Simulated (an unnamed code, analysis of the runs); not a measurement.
# Conductance against length: (CH2)2 chain with nitrile ends, between Ag (111) faces with adatoms, and longer members, part 4 of 5

Wanted: G and thermopower along the series, and a fit against length.

unnamed code; DFT PBE, plane waves, PAW; relaxation of a junction, electrodes held but for their tips (the session's first sound run).

So far, conductance of the junction (G₀): step 3 (the open system, 57 atoms, molecule alkane C2, nitrile …) 0.00135; step 6 (63 atoms, molecule alkane C4, nitrile ends, units 4) 1.1e-4.

### Step 9. Transmission between the leads, 69 atoms, molecule alkane C6, nitrile ends, units 6

This step: DFT PBE, plane waves, PAW; transmission of a junction between electrodes (unnamed code).

The transmission is computed for this geometry in the same way.

input.yaml

```yaml
crystal:
  lattice:
    - [8.8034794258, 0.0, 0.0]
    - [4.4017397129, 7.6240368244, 0.0]
    - [0.0, 0.0, 29.2416782426]
  atoms:
    - { symbol: Ag, position: [0.833333333, 0.833333333, 0.0] }
    - { symbol: Ag, position: [0.833333333, 0.166666667, 0.0] }
    - { symbol: Ag, position: [0.833333333, 0.5, 0.0] }
    - { symbol: Ag, position: [0.166666667, 0.833333333, 0.0] }
    - { symbol: Ag, position: [0.166666667, 0.166666667, 0.0] }
    - { symbol: Ag, position: [0.166666667, 0.5, 0.0] }
    - { symbol: Ag, position: [0.5, 0.833333333, 0.0] }
    - { symbol: Ag, position: [0.5, 0.166666667, 0.0] }
    - { symbol: Ag, position: [0.5, 0.5, 0.0] }
    - { symbol: Ag, position: [0.944444444, 0.944444444, 0.081937965] }
    - { symbol: Ag, position: [0.944444444, 0.277777778, 0.081937965] }
    - { symbol: Ag, position: [0.944444444, 0.611111111, 0.081937965] }
    - { symbol: Ag, position: [0.277777778, 0.944444444, 0.081937965] }
    - { symbol: Ag, position: [0.277777778, 0.277777778, 0.081937965] }
    - { symbol: Ag, position: [0.277777778, 0.611111111, 0.081937965] }
    - { symbol: Ag, position: [0.611111111, 0.944444444, 0.081937965] }
    - { symbol: Ag, position: [0.611111111, 0.277777778, 0.081937965] }
    - { symbol: Ag, position: [0.611111111, 0.611111111, 0.081937965] }
    - { symbol: Ag, position: [0.055555556, 0.055555556, 0.163875931] }
    - { symbol: Ag, position: [0.055555556, 0.388888889, 0.163875931] }
    - { symbol: Ag, position: [0.055555556, 0.722222222, 0.163875931] }
    - { symbol: Ag, position: [0.388888889, 0.055555556, 0.163875931] }
    - { symbol: Ag, position: [0.388888889, 0.388888889, 0.163875931] }
    - { symbol: Ag, position: [0.388888889, 0.722222222, 0.163875931] }
    - { symbol: Ag, position: [0.722222222, 0.055555556, 0.163875931] }
    - { symbol: Ag, position: [0.722222222, 0.388888889, 0.163875931] }
    - { symbol: Ag, position: [0.722222222, 0.722222222, 0.163875931] }
    - { symbol: Ag, position: [0.5013892566, 0.5001103797, 0.2385953358] }
    - { symbol: "N", position: [0.4874580652, 0.5000434316, 0.3147908397] }
    - { symbol: C, position: [0.4332668002, 0.5000621356, 0.3509870739] }
    - { symbol: C, position: [0.3718501304, 0.5000705499, 0.3970823669] }
    - { symbol: C, position: [0.4990444629, 0.5000404368, 0.4332649592] }
    - { symbol: C, position: [0.4370068749, 0.5000217471, 0.4819942275] }
    - { symbol: C, position: [0.5629931251, 0.4999782529, 0.5180057725] }
    - { symbol: C, position: [0.5009555371, 0.4999595632, 0.5667350408] }
    - { symbol: C, position: [0.6281498696, 0.4999294501, 0.6029176331] }
    - { symbol: C, position: [0.5667331998, 0.4999378644, 0.6490129261] }
    - { symbol: "N", position: [0.5125419348, 0.4999565684, 0.6852091603] }
    - { symbol: H, position: [0.2404016411, 0.6160617782, 0.4010254363] }
    - { symbol: H, position: [0.3563465334, 0.3841062692, 0.4010228344] }
    - { symbol: H, position: [0.5139189718, 0.6155855424, 0.4278212281] }
    - { symbol: H, position: [0.6294510204, 0.3844854739, 0.4278137287] }
    - { symbol: H, position: [0.3058235344, 0.6156507476, 0.4870888087] }
    - { symbol: H, position: [0.4214155277, 0.3844104359, 0.4870792823] }
    - { symbol: H, position: [0.6941764656, 0.3843492524, 0.5129111913] }
    - { symbol: H, position: [0.5785844723, 0.6155895641, 0.5129207177] }
    - { symbol: H, position: [0.4860810282, 0.3844144576, 0.5721787719] }
    - { symbol: H, position: [0.3705489796, 0.6155145261, 0.5721862713] }
    - { symbol: H, position: [0.6436534666, 0.6158937308, 0.5989771656] }
    - { symbol: H, position: [0.7595983589, 0.3839382218, 0.5989745637] }
    - { symbol: Ag, position: [0.4986107434, 0.4998896203, 0.7614046642] }
    - { symbol: Ag, position: [0.277777778, 0.277777778, 0.836124069] }
    - { symbol: Ag, position: [0.277777778, 0.611111111, 0.836124069] }
    - { symbol: Ag, position: [0.277777778, 0.944444444, 0.836124069] }
    - { symbol: Ag, position: [0.611111111, 0.277777778, 0.836124069] }
    - { symbol: Ag, position: [0.611111111, 0.611111111, 0.836124069] }
    - { symbol: Ag, position: [0.611111111, 0.944444444, 0.836124069] }
    - { symbol: Ag, position: [0.944444444, 0.277777778, 0.836124069] }
    - { symbol: Ag, position: [0.944444444, 0.611111111, 0.836124069] }
    - { symbol: Ag, position: [0.944444444, 0.944444444, 0.836124069] }
    - { symbol: Ag, position: [0.388888889, 0.388888889, 0.918062035] }
    - { symbol: Ag, position: [0.388888889, 0.722222222, 0.918062035] }
    - { symbol: Ag, position: [0.388888889, 0.055555556, 0.918062035] }
    - { symbol: Ag, position: [0.722222222, 0.388888889, 0.918062035] }
    - { symbol: Ag, position: [0.722222222, 0.722222222, 0.918062035] }
    - { symbol: Ag, position: [0.722222222, 0.055555556, 0.918062035] }
    - { symbol: Ag, position: [0.055555556, 0.388888889, 0.918062035] }
    - { symbol: Ag, position: [0.055555556, 0.722222222, 0.918062035] }
    - { symbol: Ag, position: [0.055555556, 0.055555556, 0.918062035] }
kpoints:
  mp_grid: { grid: [4, 4, 1] }
scf:
  occupations: { method: fermi_dirac, width: 0.1 }
hamiltonian:
  xc: pbe
output:
  transmission: { leads: [[60, 8]], e_range: [-0.7, 0.7], de: 0.035, kmesh: [4, 4] }
  dos: { projected: true, e_range: [-5, 4] }
  write_potential: true
  write_density: true
  volumetric_format: npy
```

On the command line:

```
$ dft run input.yaml --threads 16 --pin off --max-ram 61440MiB --backend cuda --events-out ev --progress --plain --runs-dir out --max-vram 78GiB
```

Numbers of over 12 decimals in the logs are rounded to 6 here.

Log:

```text
[...]
Crystal: 69 atoms, lattice volume = 1962.644 Å³
Basis set: ecut = 420 eV, 38311 PW (Γ)
Bands: 569, of which v1, the nominal top of the filled ones, is band 474 counted from 1 (473 counted from 0)
Symmetry: 2 space group operations
[...]
k-points: 10 of 16
[...]
transmission: 370 of 370 steps passed
[...]
SCF converged after 15 iterations
[...]
--- Transmission ---
  basis      : 583 plane waves across, 37 finite elements along
  points     : 10, standing for a mesh of 4 x 4
  on the GPU : 10 of these points
[...]
filled         : 32.1 meV under the level at which it is neutral
    channels       : 7.687500e0 a spin
[...]
junction   : crystal 0 to crystal 0, 0.50 to 27.35 Å
    transmission   : 3.479591e-5 a spin
[...]
resistance     : 2.3499e2 Ω µm² beyond half of each lead's own
```

Wall time 3.4 min (1 × NVIDIA GB200 with 16 threads of Arm Neoverse V2, shared host); peak memory 16 GiB; 28 min of CPU time.

The transmission, one spin by energy, zero at the Fermi level:

```csv
energy (eV),"transmission, one spin"
-0.700,2.6e-6
-0.665,2.8e-6
-0.630,3.1e-6
-0.595,3.5e-6
-0.560,3.9e-6
-0.525,4.3e-6
-0.490,4.9e-6
-0.420,6.3e-6
-0.385,7.1e-6
-0.350,8.0e-6
-0.315,8.7e-6
-0.280,1.1e-5
-0.245,1.2e-5
-0.210,1.4e-5
-0.175,1.6e-5
-0.140,1.8e-5
-0.105,2.1e-5
-0.070,2.5e-5
-0.035,2.9e-5
0.000,3.5e-5
0.035,4.2e-5
0.070,5.3e-5
0.105,7.0e-5
0.140,9.6e-5
0.175,1.4e-4
0.210,2.3e-4
0.245,4.1e-4
0.280,9.3e-4
0.315,5.7e-4
0.350,0.00465
0.385,7.8e-4
0.420,0.00129
0.455,0.0226
0.490,0.0105
0.525,0.00264
0.560,0.00406
0.595,0.0157
0.630,0.122
0.665,0.0276
0.700,0.0542
```

The conductance is 3.7e-5 G₀. The conductance is 0.33 times that of the last run that gave one. The lead's Hamiltonian steps by 69.7 meV, which the program calls too much for a lead. The largest term of the program's error estimate is over 1000 %, from band edges of the leads and from resonances.

### Step 10. Conductance and thermopower from T(E), 69 atoms

This step: Landauer integrals over the computed T(E), interpolated linearly between its energies (analysis of the runs above).

T(E) held rigid; rough near sharp steps of T(E). Conductance at 300 K against shift of the leads' level:

| shift of the leads' level (eV) | conductance at 300 K (G₀) |
| --- | --- |
| -0.350 | 8.1e-6 |
| -0.300 | 9.9e-6 |
| -0.250 | 1.2e-5 |
| -0.200 | 1.5e-5 |
| -0.150 | 1.8e-5 |
| -0.100 | 2.2e-5 |
| -0.050 | 2.8e-5 |
| 0.000 | 3.7e-5 |
| 0.050 | 5.2e-5 |
| 0.100 | 7.9e-5 |
| 0.150 | 1.4e-4 |
| 0.200 | 2.9e-4 |
| 0.250 | 6.3e-4 |
| 0.300 | 0.00138 |
| 0.350 | 0.00264 |

The thermopower is -46.6 μV/K. The Lorenz ratio is 1.18, where the Wiedemann-Franz law gives 1. These values rest on a semilocal level alignment and on the mesh across the current. Moving the level by up to 0.1 eV either way gives -83 to -33 μV/K.

### Step 11. Relaxation of the scattering region, 75 atoms, molecule alkane C8, nitrile ends, units 8

This step: DFT PBE, plane waves, PAW; relaxation of a junction, electrodes held but for their tips (unnamed code).

System of this step: (CH2)8 chain with nitrile ends, between Ag (111) faces with adatoms. The cell holds 75 atoms: 47 Ag, 2 N, 10 C and 16 H. Cell: a = 8.803 Å, b = 8.803 Å, c = 31.415 Å, α = 90.0°, β = 90.0°, γ = 60.0°. Electrodes: Ag (111) 3x3 face with an adatom; the apex atoms were set 17.374 Å apart; the free molecule is N#CCCCCCCCCC#N. Regions: lower lead, 28 atoms (28 Ag); bridge, 28 atoms (2 N, 10 C and 16 H); upper lead, 19 atoms (19 Ag). The structure is stacked along c, and the current runs across the ab planes.

The bridge and the electrodes' tips relax, while 45 atoms stay at the lead's spacing, so that the ends still repeat as a lead.

input.yaml

```yaml
crystal:
  lattice:
    - [8.8034794258, 0.0, 0.0]
    - [4.4017397129, 7.6240368244, 0.0]
    - [0.0, 0.0, 31.4148808635]
  atoms:
    - { symbol: Ag, position: [0.833333333, 0.833333333, 0.0] }
    - { symbol: Ag, position: [0.833333333, 0.166666667, 0.0] }
    - { symbol: Ag, position: [0.833333333, 0.5, 0.0] }
    - { symbol: Ag, position: [0.166666667, 0.833333333, 0.0] }
    - { symbol: Ag, position: [0.166666667, 0.166666667, 0.0] }
    - { symbol: Ag, position: [0.166666667, 0.5, 0.0] }
    - { symbol: Ag, position: [0.5, 0.833333333, 0.0] }
    - { symbol: Ag, position: [0.5, 0.166666667, 0.0] }
    - { symbol: Ag, position: [0.5, 0.5, 0.0] }
    - { symbol: Ag, position: [0.944444444, 0.944444444, 0.076269702] }
    - { symbol: Ag, position: [0.944444444, 0.277777778, 0.076269702] }
    - { symbol: Ag, position: [0.944444444, 0.611111111, 0.076269702] }
    - { symbol: Ag, position: [0.277777778, 0.944444444, 0.076269702] }
    - { symbol: Ag, position: [0.277777778, 0.277777778, 0.076269702] }
    - { symbol: Ag, position: [0.277777778, 0.611111111, 0.076269702] }
    - { symbol: Ag, position: [0.611111111, 0.944444444, 0.076269702] }
    - { symbol: Ag, position: [0.611111111, 0.277777778, 0.076269702] }
    - { symbol: Ag, position: [0.611111111, 0.611111111, 0.076269702] }
    - { symbol: Ag, position: [0.055555556, 0.055555556, 0.152539405] }
    - { symbol: Ag, position: [0.055555556, 0.388888889, 0.152539405] }
    - { symbol: Ag, position: [0.055555556, 0.722222222, 0.152539405] }
    - { symbol: Ag, position: [0.388888889, 0.055555556, 0.152539405] }
    - { symbol: Ag, position: [0.388888889, 0.388888889, 0.152539405] }
    - { symbol: Ag, position: [0.388888889, 0.722222222, 0.152539405] }
    - { symbol: Ag, position: [0.722222222, 0.055555556, 0.152539405] }
    - { symbol: Ag, position: [0.722222222, 0.388888889, 0.152539405] }
    - { symbol: Ag, position: [0.722222222, 0.722222222, 0.152539405] }
    - { symbol: Ag, position: [0.5, 0.5, 0.223470228] }
    - { symbol: "N", position: [0.443765744, 0.48017274, 0.294504105] }
    - { symbol: C, position: [0.41553525, 0.470219139, 0.330164245] }
    - { symbol: C, position: [0.379704501, 0.457724364, 0.375308183] }
    - { symbol: C, position: [0.51484294, 0.468112264, 0.403849059] }
    - { symbol: C, position: [0.478234699, 0.455705011, 0.450949474] }
    - { symbol: C, position: [0.613855821, 0.465730659, 0.479451538] }
    - { symbol: C, position: [0.577323914, 0.453393251, 0.526585859] }
    - { symbol: C, position: [0.713400032, 0.463242224, 0.554980891] }
    - { symbol: C, position: [0.691924356, 0.436665186, 0.602312618] }
    - { symbol: C, position: [0.522668176, 0.584012242, 0.621625655] }
    - { symbol: C, position: [0.516243449, 0.558927405, 0.667706509] }
    - { symbol: "N", position: [0.510814421, 0.539232171, 0.704078375] }
    - { symbol: H, position: [0.247688597, 0.563965735, 0.383297755] }
    - { symbol: H, position: [0.381592545, 0.33391461, 0.38093961] }
    - { symbol: H, position: [0.646971999, 0.361884478, 0.395728517] }
    - { symbol: H, position: [0.513526631, 0.591679772, 0.397981023] }
    - { symbol: H, position: [0.34655766, 0.562428854, 0.459100554] }
    - { symbol: H, position: [0.479968824, 0.33204116, 0.456831318] }
    - { symbol: H, position: [0.745478578, 0.358959524, 0.471275346] }
    - { symbol: H, position: [0.612220793, 0.589349963, 0.473570505] }
    - { symbol: H, position: [0.579030816, 0.329762601, 0.532470838] }
    - { symbol: H, position: [0.44552171, 0.56025403, 0.534426528] }
    - { symbol: H, position: [0.707326997, 0.58967084, 0.550387947] }
    - { symbol: H, position: [0.845021691, 0.36144148, 0.545096934] }
    - { symbol: H, position: [0.698029643, 0.310131959, 0.606913033] }
    - { symbol: H, position: [0.804773085, 0.427787993, 0.619463831] }
    - { symbol: H, position: [0.513765335, 0.710896751, 0.615685404] }
    - { symbol: H, position: [0.408245393, 0.588271045, 0.606667312] }
    - { symbol: Ag, position: [0.5, 0.5, 0.776529772] }
    - { symbol: Ag, position: [0.277777778, 0.277777778, 0.847460595] }
    - { symbol: Ag, position: [0.277777778, 0.611111111, 0.847460595] }
    - { symbol: Ag, position: [0.277777778, 0.944444444, 0.847460595] }
    - { symbol: Ag, position: [0.611111111, 0.277777778, 0.847460595] }
    - { symbol: Ag, position: [0.611111111, 0.611111111, 0.847460595] }
    - { symbol: Ag, position: [0.611111111, 0.944444444, 0.847460595] }
    - { symbol: Ag, position: [0.944444444, 0.277777778, 0.847460595] }
    - { symbol: Ag, position: [0.944444444, 0.611111111, 0.847460595] }
    - { symbol: Ag, position: [0.944444444, 0.944444444, 0.847460595] }
    - { symbol: Ag, position: [0.388888889, 0.388888889, 0.923730298] }
    - { symbol: Ag, position: [0.388888889, 0.722222222, 0.923730298] }
    - { symbol: Ag, position: [0.388888889, 0.055555556, 0.923730298] }
    - { symbol: Ag, position: [0.722222222, 0.388888889, 0.923730298] }
    - { symbol: Ag, position: [0.722222222, 0.722222222, 0.923730298] }
    - { symbol: Ag, position: [0.722222222, 0.055555556, 0.923730298] }
    - { symbol: Ag, position: [0.055555556, 0.388888889, 0.923730298] }
    - { symbol: Ag, position: [0.055555556, 0.722222222, 0.923730298] }
    - { symbol: Ag, position: [0.055555556, 0.055555556, 0.923730298] }
kpoints:
  mp_grid: { grid: [2, 2, 1] }
scf:
  occupations: { method: fermi_dirac, width: 0.1 }
hamiltonian:
  xc: pbe
relax:
  constraints:
    - { sites: [0, 1, 2, 3, 4, 5, 6, 7, 8, 9, 10, 11, 12, 13, 14, 15, 16, 17, 18, 19, 20, 21, 22, 23, 24, 25, 26, 57, 58, 59, 60, 61, 62, 63, 64, 65, 66, 67, 68, 69, 70, 71, 72, 73, 74] }
  f_tol: 0.05
  max_steps: 35
```

Log:

```text
[...]
Crystal: 75 atoms, lattice volume = 2108.506 Å³
Basis set: ecut = 420 eV, 41259 PW (Γ), exchange–correlation on 120×120×432 points (8 copies of the dense FFT grid, shifted against one another)
Bands: 576, of which v1, the nominal top of the filled ones, is band 480 counted from 1 (479 counted from 0)
Symmetry: 1 space group operations
[...]
k-points: 4
[...]
- { symbol: H, position: [0.755120, 0.364775, 0.473966] }
    - { symbol: H, position: [0.617762, 0.593678, 0.477608] }
[...]
- { symbol: H, position: [0.694445, 0.298387, 0.609266] }
    - { symbol: H, position: [0.804674, 0.410396, 0.624552] }
    - { symbol: H, position: [0.520974, 0.696847, 0.624576] }
    - { symbol: H, position: [0.406420, 0.588767, 0.608710] }
[...]
- { symbol: Ag, position: [0.722222, 0.055556, 0.923730] }
    - { symbol: Ag, position: [0.055556, 0.388889, 0.923730] }
    - { symbol: Ag, position: [0.055556, 0.722222, 0.923730] }
    - { symbol: Ag, position: [0.055556, 0.055556, 0.923730] }
```

Wall time 14 s (1 × NVIDIA GB200 with 16 threads); peak memory 1.7 GiB.

The steps of the relaxation:

```csv
step,energy less that of the first step (eV),largest force component (eV/Å)
1,0.0000,0.6588
2,-0.0556,0.2471
3,-0.0708,0.1147
4,-0.0822,0.0751
5,-0.0900,0.1146
6,-0.0957,0.1062
7,-0.0967,0.0463
8,-0.0967,0.0460
```

The atoms that moved most (Å):

```csv
atom,dx,dy,dz,length
N29,0.484,0.154,-0.014,0.508
N40,-0.312,-0.268,0.056,0.415
C30,0.374,0.114,-0.051,0.395
H42,0.287,0.050,-0.181,0.343
C31,0.289,0.067,-0.095,0.312
H55,0.002,-0.107,0.279,0.299
C39,-0.212,-0.179,0.086,0.291
H41,0.244,0.048,-0.143,0.287
```

The largest force component on a free atom ends at 0.046 eV/Å, under the limit of 0.05. The apex atoms end 17.43 Å apart, and their nearest bridge atoms lie at 2.25 Å (Ag–N) and 2.25 Å (Ag–N).

(Part 4 of 5 ends here.)

[Logs are printed without paths, hosts, clocks, repeated set-up lines and the standing remarks that a program may print on its own settings, such as how far it seeks lower states.]

[Hosts, paths, dates, database ids (printed as entryN), source tags and the programs' standing remarks are cut or masked in the printed files.]
